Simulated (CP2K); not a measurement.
# NEXAFS of 3-vinylpyridine from linear-response TDDFT, part 3 of 3

Where do the core excitations of 3-vinylpyridine lie (C K edge), and which settings decide that?

CP2K 2026.2; core excitations of 3-vinylpyridine by linear-response TDDFT with core-valence separation.

So far. Step 2 (Relaxing the start structure): The optimisation converged. Bond lengths (Å): C1–C2 1.344, C2–C3 1.467, C3–C4 1.406, C3–C8 1.410, C4–C5 1.391, C5–C6 1.400, C6–N7 1.344, N7–C8 1.341, C–H 1.089 to 1.095. Step 4 (GW2X correction, C K edge): Against PBEh(45%) in aug-cc-pVDZ, the leading lines move by +5.93 eV (C1, to 286.50), +5.94 eV (C2, to 286.98), +5.48 eV (C3, to 286.95), +5.86 eV (C4, to 286.78), +5.87 eV (C5, to 287.30) and +5.67 eV (C6, to 287.21).

**6. GW2X on another functional, C K edge**

Level of this step: core excitations by linear-response TDDFT with core-valence separation, all-electron GAPW, PBE0, GW2X correction of the core level (CP2K).

Changed: functional from PBEh(45%) to PBE0 and GW2X switched on. The orbitals of the earlier run with this functional and basis are copied in, so most of the SCF is skipped.

run.inp

```
&GLOBAL
  PROJECT mol
  RUN_TYPE ENERGY
  PRINT_LEVEL LOW
  PREFERRED_DIAG_LIBRARY SCALAPACK
&END GLOBAL
&FORCE_EVAL
  &DFT
    BASIS_SET_FILE_NAME EMSL_BASIS_SETS
    POTENTIAL_FILE_NAME POTENTIAL
    AUTO_BASIS RI_XAS MEDIUM
    CHARGE 0
    &MGRID
      CUTOFF 300
      REL_CUTOFF 50
      NGRIDS 5
    &END MGRID
    &QS
      METHOD GAPW
    &END QS
    &POISSON
      PERIODIC NONE
      PSOLVER WAVELET
    &END POISSON
    &SCF
      SCF_GUESS RESTART
      EPS_SCF 1.0E-07
      MAX_SCF 60
    &END SCF
    &XC
      &XC_FUNCTIONAL
        &HYB_GGA_XC_PBEH
        &END HYB_GGA_XC_PBEH
      &END XC_FUNCTIONAL
      &HF
        FRACTION 0.25
        &MEMORY
          MAX_MEMORY 4800
        &END MEMORY
      &END HF
    &END XC
    &XAS_TDP
      &DONOR_STATES
        DEFINE_EXCITED BY_INDEX
        ATOM_LIST 1 2 3 4 5 6
        STATE_TYPES 1s 1s 1s 1s 1s 1s
        N_SEARCH 8
        LOCALIZE
      &END DONOR_STATES
      TAMM_DANCOFF T
      N_EXCITED 30
      GRID C 150 200
      &KERNEL
        RI_REGION 3
        &XC_FUNCTIONAL
          &HYB_GGA_XC_PBEH
          &END HYB_GGA_XC_PBEH
        &END XC_FUNCTIONAL
        &EXACT_EXCHANGE
          FRACTION 0.25
        &END EXACT_EXCHANGE
      &END KERNEL
      &GW2X
      &END GW2X
    &END XAS_TDP
    &LOCALIZE
    &END LOCALIZE
  &END DFT
  &SUBSYS
    &CELL
      ABC 16 16 16
      PERIODIC NONE
    &END CELL
    &TOPOLOGY
      &CENTER_COORDINATES
      &END CENTER_COORDINATES
    &END TOPOLOGY
    &COORD
      C    -2.535061   -0.839270   -0.454892
      C    -1.772890    0.220583   -0.136802
      C    -0.314888    0.252939    0.021633
      C     0.526124   -0.864623   -0.125241
      C     1.897368   -0.713879    0.054065
      C     2.404470    0.551390    0.372710
      N     1.631585    1.641335    0.517486
      C     0.312177    1.473622    0.343871
      H    -3.615605   -0.737412   -0.545360
      H    -2.122969   -1.832484   -0.635919
      H    -2.268857    1.181850    0.026040
      H     0.111631   -1.841325   -0.375304
      H     2.572353   -1.563014   -0.050317
      H     3.476898    0.699328    0.519912
      H    -0.302338    2.370960    0.468117
    &END COORD
    &KIND C
      BASIS_SET aug-cc-pVDZ
      POTENTIAL ALL
    &END KIND
    &KIND N
      BASIS_SET aug-cc-pVDZ
      POTENTIAL ALL
    &END KIND
    &KIND H
      BASIS_SET aug-cc-pVDZ
      POTENTIAL ALL
    &END KIND
  &END SUBSYS
&END FORCE_EVAL
```

Started as:

```
> OMP_NUM_THREADS=2 cp2k.psmp -i run.inp -o run.out
```

Numbers of over 12 decimals in the logs are rounded to 6 here.

The program printed:

```text
 [... SCF ...]
 Total energy:                                              -325.332237
 [...]
  # Start of calculations for donor state of type 1s for atom   4 of kind C
    The following localized MO(s) have been associated with the donor state(s)
    based on the overlap with the components of a minimal STO basis:
                                             Spin   MO index     overlap(sum)
                                                1          4          0.96251
[...]
4                        0.000003
      Final GW2X shift for this donor MO (eV):  13.189560
    Calculations done:
    First singlet XAS excitation energy (eV):                288.498576
    Ionization potentials for XPS (GW2X):                    292.278938
  !===========================================================================!
  !     End of TDDFPT driven X-rays absorption spectroscopy calculations      !
  !===========================================================================!
 ENERGY| Total FORCE_EVAL ( QS ) energy [hartree]           -323.580657
```

Run time: 83 s. Hardware: 2 threads of Arm Neoverse V1, shared host; peak memory 4.3 GiB.

The closing ENERGY line (-323.581 Ha) differs from the SCF total energy (-325.332 Ha); it is printed after the GW2X step and isn't used here.

Against PBEh(45%) in aug-cc-pVDZ, the leading lines move by +7.47 eV (C1, to 288.04), +7.46 eV (C2, to 288.50), +6.85 eV (C3, to 288.32), +7.50 eV (C4, to 288.42), +7.43 eV (C5, to 288.86) and +7.22 eV (C6, to 288.76). The next line of C1 over the strength cut lies 2.72 eV higher, against 3.62.

```
atom  GW2X shift (eV)  core ionisation energy (eV)  leading line (eV)  term value (eV)
  C1            13.12                       291.89             288.04             3.85
  C2            13.19                       292.28             288.50             3.78
  C3            12.77                       292.05             288.32             3.73
  C4            13.15                       292.43             288.42             4.01
  C5            13.15                       292.19             288.86             3.33
  C6            12.88                       292.53             288.76             3.77
```

**7. Another basis, C K edge**

Changed: basis from aug-cc-pVDZ to pc-2.

run.inp

```
&GLOBAL
  PROJECT mol
  RUN_TYPE ENERGY
  PRINT_LEVEL LOW
  PREFERRED_DIAG_LIBRARY SCALAPACK
&END GLOBAL
&FORCE_EVAL
  &DFT
    BASIS_SET_FILE_NAME EMSL_BASIS_SETS
    POTENTIAL_FILE_NAME POTENTIAL
    AUTO_BASIS RI_XAS MEDIUM
    CHARGE 0
    &MGRID
      CUTOFF 300
      REL_CUTOFF 50
      NGRIDS 5
    &END MGRID
    &QS
      METHOD GAPW
    &END QS
    &POISSON
      PERIODIC NONE
      PSOLVER WAVELET
    &END POISSON
    &SCF
      SCF_GUESS ATOMIC
      EPS_SCF 1.0E-07
      MAX_SCF 60
    &END SCF
    &XC
      &XC_FUNCTIONAL
        &HYB_GGA_XC_PBEH
          _BETA 0.45
        &END HYB_GGA_XC_PBEH
      &END XC_FUNCTIONAL
      &HF
        FRACTION 0.45
        &MEMORY
          MAX_MEMORY 4800
        &END MEMORY
      &END HF
    &END XC
    &XAS_TDP
      &DONOR_STATES
        DEFINE_EXCITED BY_INDEX
        ATOM_LIST 1 2 3 4 5 6
        STATE_TYPES 1s 1s 1s 1s 1s 1s
        N_SEARCH 8
        LOCALIZE
      &END DONOR_STATES
      TAMM_DANCOFF T
      N_EXCITED 30
      GRID C 150 200
      &KERNEL
        RI_REGION 3
        &XC_FUNCTIONAL
          &HYB_GGA_XC_PBEH
            _BETA 0.45
          &END HYB_GGA_XC_PBEH
        &END XC_FUNCTIONAL
        &EXACT_EXCHANGE
          FRACTION 0.45
        &END EXACT_EXCHANGE
      &END KERNEL
    &END XAS_TDP
    &LOCALIZE
    &END LOCALIZE
  &END DFT
  &SUBSYS
    &CELL
      ABC 16 16 16
      PERIODIC NONE
    &END CELL
    &TOPOLOGY
      &CENTER_COORDINATES
      &END CENTER_COORDINATES
    &END TOPOLOGY
    &COORD
      C    -2.535061   -0.839270   -0.454892
      C    -1.772890    0.220583   -0.136802
      C    -0.314888    0.252939    0.021633
      C     0.526124   -0.864623   -0.125241
      C     1.897368   -0.713879    0.054065
      C     2.404470    0.551390    0.372710
      N     1.631585    1.641335    0.517486
      C     0.312177    1.473622    0.343871
      H    -3.615605   -0.737412   -0.545360
      H    -2.122969   -1.832484   -0.635919
      H    -2.268857    1.181850    0.026040
      H     0.111631   -1.841325   -0.375304
      H     2.572353   -1.563014   -0.050317
      H     3.476898    0.699328    0.519912
      H    -0.302338    2.370960    0.468117
    &END COORD
    &KIND C
      BASIS_SET pc-2
      POTENTIAL ALL
    &END KIND
    &KIND N
      BASIS_SET pc-2
      POTENTIAL ALL
    &END KIND
    &KIND H
      BASIS_SET pc-2
      POTENTIAL ALL
    &END KIND
  &END SUBSYS
&END FORCE_EVAL
```

The program printed:

```text
 [... SCF ...]
 Total energy:                                              -325.433480
 [...]
  # Start of calculations for donor state of type 1s for atom   4 of kind C
    The following localized MO(s) have been associated with the donor state(s)
    based on the overlap with the components of a minimal STO basis:
                                             Spin   MO index     overlap(sum)
                                                1          4          0.99872
[...]
Mulliken population analysis retricted to the associated MO(s) yields:
                                                  Spin  MO index     charge
                                                     1         6      0.999
    Calculations done:
    First singlet XAS excitation energy (eV):                280.740607
  !===========================================================================!
  !     End of TDDFPT driven X-rays absorption spectroscopy calculations      !
  !===========================================================================!
 ENERGY| Total FORCE_EVAL ( QS ) energy [hartree]           -325.433480
```

Wall time 4.8 min (2 threads); peak memory 6.7 GiB; 8.7 min of CPU time.

Against PBEh(45%) in aug-cc-pVDZ, the leading lines move by -0.31 eV (C1, to 280.26), -0.30 eV (C2, to 280.74), -0.28 eV (C3, to 281.19), -0.22 eV (C4, to 280.70), -0.28 eV (C5, to 281.15) and -0.29 eV (C6, to 281.25); the strength of C1's goes from 0.0473 to 0.0497. The next line of C1 over the strength cut lies 3.98 eV higher, against 3.62.

```
                     atom  energy (eV)  states  strength, one atom
 C1 (bonded to C and 2 H)       280.26       1              0.0497
                                284.24       1              0.0088
                                284.55       1              0.0254
                                285.00       1              0.0022
 C2 (bonded to 2 C and H)       280.74       1              0.0460
                                284.26       1              0.0135
                                284.53       1              0.0202
                                286.83       1              0.0015
       C3 (bonded to 3 C)       281.19       1              0.0432
                                282.87       1              0.0018
                                284.52       1              0.0142
                                286.97       1              0.0029
 C4 (bonded to 2 C and H)       280.70       1              0.0548
                                284.68       1              0.0171
                                286.38       1              0.0033
                                287.59       1              0.0063
 C5 (bonded to 2 C and H)       281.15       1              0.0528
                                284.33       1              0.0175
                                285.54       1              0.0037
                                287.07       1              0.0030
C6 (bonded to C, N and H)       281.25       1              0.0563
                                285.30       1              0.0180
                                286.05       1              0.0056
                                286.62       1              0.0029
```

**8. Full TDDFT, C K edge**

Changed: the Tamm–Dancoff approximation dropped. The orbitals of the earlier run with this functional and basis are copied in, so most of the SCF is skipped.

run.inp

```
&GLOBAL
  PROJECT mol
  RUN_TYPE ENERGY
  PRINT_LEVEL LOW
  PREFERRED_DIAG_LIBRARY SCALAPACK
&END GLOBAL
&FORCE_EVAL
  &DFT
    BASIS_SET_FILE_NAME EMSL_BASIS_SETS
    POTENTIAL_FILE_NAME POTENTIAL
    AUTO_BASIS RI_XAS MEDIUM
    CHARGE 0
    &MGRID
      CUTOFF 300
      REL_CUTOFF 50
      NGRIDS 5
    &END MGRID
    &QS
      METHOD GAPW
    &END QS
    &POISSON
      PERIODIC NONE
      PSOLVER WAVELET
    &END POISSON
    &SCF
      SCF_GUESS RESTART
      EPS_SCF 1.0E-07
      MAX_SCF 60
    &END SCF
    &XC
      &XC_FUNCTIONAL
        &HYB_GGA_XC_PBEH
          _BETA 0.45
        &END HYB_GGA_XC_PBEH
      &END XC_FUNCTIONAL
      &HF
        FRACTION 0.45
        &MEMORY
          MAX_MEMORY 4800
        &END MEMORY
      &END HF
    &END XC
    &XAS_TDP
      &DONOR_STATES
        DEFINE_EXCITED BY_INDEX
        ATOM_LIST 1 2 3 4 5 6
        STATE_TYPES 1s 1s 1s 1s 1s 1s
        N_SEARCH 8
        LOCALIZE
      &END DONOR_STATES
      TAMM_DANCOFF F
      N_EXCITED 30
      GRID C 150 200
      &KERNEL
        RI_REGION 3
        &XC_FUNCTIONAL
          &HYB_GGA_XC_PBEH
            _BETA 0.45
          &END HYB_GGA_XC_PBEH
        &END XC_FUNCTIONAL
        &EXACT_EXCHANGE
          FRACTION 0.45
        &END EXACT_EXCHANGE
      &END KERNEL
    &END XAS_TDP
    &LOCALIZE
    &END LOCALIZE
  &END DFT
  &SUBSYS
    &CELL
      ABC 16 16 16
      PERIODIC NONE
    &END CELL
    &TOPOLOGY
      &CENTER_COORDINATES
      &END CENTER_COORDINATES
    &END TOPOLOGY
    &COORD
      C    -2.535061   -0.839270   -0.454892
      C    -1.772890    0.220583   -0.136802
      C    -0.314888    0.252939    0.021633
      C     0.526124   -0.864623   -0.125241
      C     1.897368   -0.713879    0.054065
      C     2.404470    0.551390    0.372710
      N     1.631585    1.641335    0.517486
      C     0.312177    1.473622    0.343871
      H    -3.615605   -0.737412   -0.545360
      H    -2.122969   -1.832484   -0.635919
      H    -2.268857    1.181850    0.026040
      H     0.111631   -1.841325   -0.375304
      H     2.572353   -1.563014   -0.050317
      H     3.476898    0.699328    0.519912
      H    -0.302338    2.370960    0.468117
    &END COORD
    &KIND C
      BASIS_SET aug-cc-pVDZ
      POTENTIAL ALL
    &END KIND
    &KIND N
      BASIS_SET aug-cc-pVDZ
      POTENTIAL ALL
    &END KIND
    &KIND H
      BASIS_SET aug-cc-pVDZ
      POTENTIAL ALL
    &END KIND
  &END SUBSYS
&END FORCE_EVAL
```

The program printed:

```text
 [... SCF ...]
 Total energy:                                              -325.360624
 [...]
  # Start of calculations for donor state of type 1s for atom   4 of kind C
    The following localized MO(s) have been associated with the donor state(s)
    based on the overlap with the components of a minimal STO basis:
                                             Spin   MO index     overlap(sum)
                                                1          4          0.96920
[...]
Mulliken population analysis retricted to the associated MO(s) yields:
                                                  Spin  MO index     charge
                                                     1         6      0.979
    Calculations done:
    First singlet XAS excitation energy (eV):                281.035945
  !===========================================================================!
  !     End of TDDFPT driven X-rays absorption spectroscopy calculations      !
  !===========================================================================!
 ENERGY| Total FORCE_EVAL ( QS ) energy [hartree]           -325.360624
```

Run time: 76 s. Hardware: 2 threads; peak memory 4 GiB.

Against PBEh(45%) in aug-cc-pVDZ, the leading lines move by 0.00 eV (C1, to 280.57), 0.00 eV (C2, to 281.04), 0.00 eV (C3, to 281.47), 0.00 eV (C4, to 280.92), -0.01 eV (C5, to 281.42) and 0.00 eV (C6, to 281.54).

**9. The C K edge level by level**

```
           level  exact exchange (%)  C1 (eV)  C2 (eV)  C3 (eV)  C4 (eV)  C5 (eV)  C6 (eV)
            PBE0                  25   274.92   275.31   275.56   275.27   275.71   275.88
       PBEh(45%)                  45   280.57   281.04   281.47   280.92   281.43   281.54
     PBE0 + GW2X                  25   288.04   288.50   288.32   288.42   288.86   288.76
PBEh(45%) + GW2X                  45   286.50   286.98   286.95   286.78   287.30   287.21
```

Leading lines.

**10. Results**

| Quantity | Value |
| --- | --- |
| C 1s ionisation energy, PBEh(45%) + GW2X | C1 292.09, C2 292.43, C3 292.15, C4 292.56, C5 292.30 and C6 292.77 eV |
| C K edge, leading lines, PBEh(45%) + GW2X | C1 286.50 eV, C2 286.98 eV, C3 286.95 eV, C4 286.78 eV, C5 287.30 eV and C6 287.21 eV |

**Reading.** With GW2X the ionisation energy of C1 follows the functional less (291.89 and 292.09 eV) than the term value does (3.85 and 5.59 eV). At the C K edge the leading line of C1 moves from 274.9 eV (PBE0) to 280.6 eV (PBEh(45%)); with GW2X it lies at 288.0 eV (PBE0) and 286.5 eV (PBEh(45%)). At PBEh(45%) + GW2X the leading lines run from C1 (bonded to C and 2 H) to C5 (bonded to 2 C and H) over 0.80 eV. Lines are vertical, at one geometry, with no vibrational structure. GW2X ionisation energies and lines can be off by 1 to 2 eV either way, and a good line position may hide errors that cancel. These values hold no scalar relativity, about 0.1 eV for C 1s. Rydberg lines, and the discretised continuum above threshold, depend on the basis and the box.

[Banner, clock and machine lines of the logs are left out without a mark of their own.]

[Logs are printed without paths, hosts, clocks, repeated set-up lines and the standing remarks that a program may print on its own settings, such as how far it seeks lower states.]

[Hosts, paths, dates, database ids (printed as entryN), source tags and the programs' standing remarks are cut or masked in the printed files.]
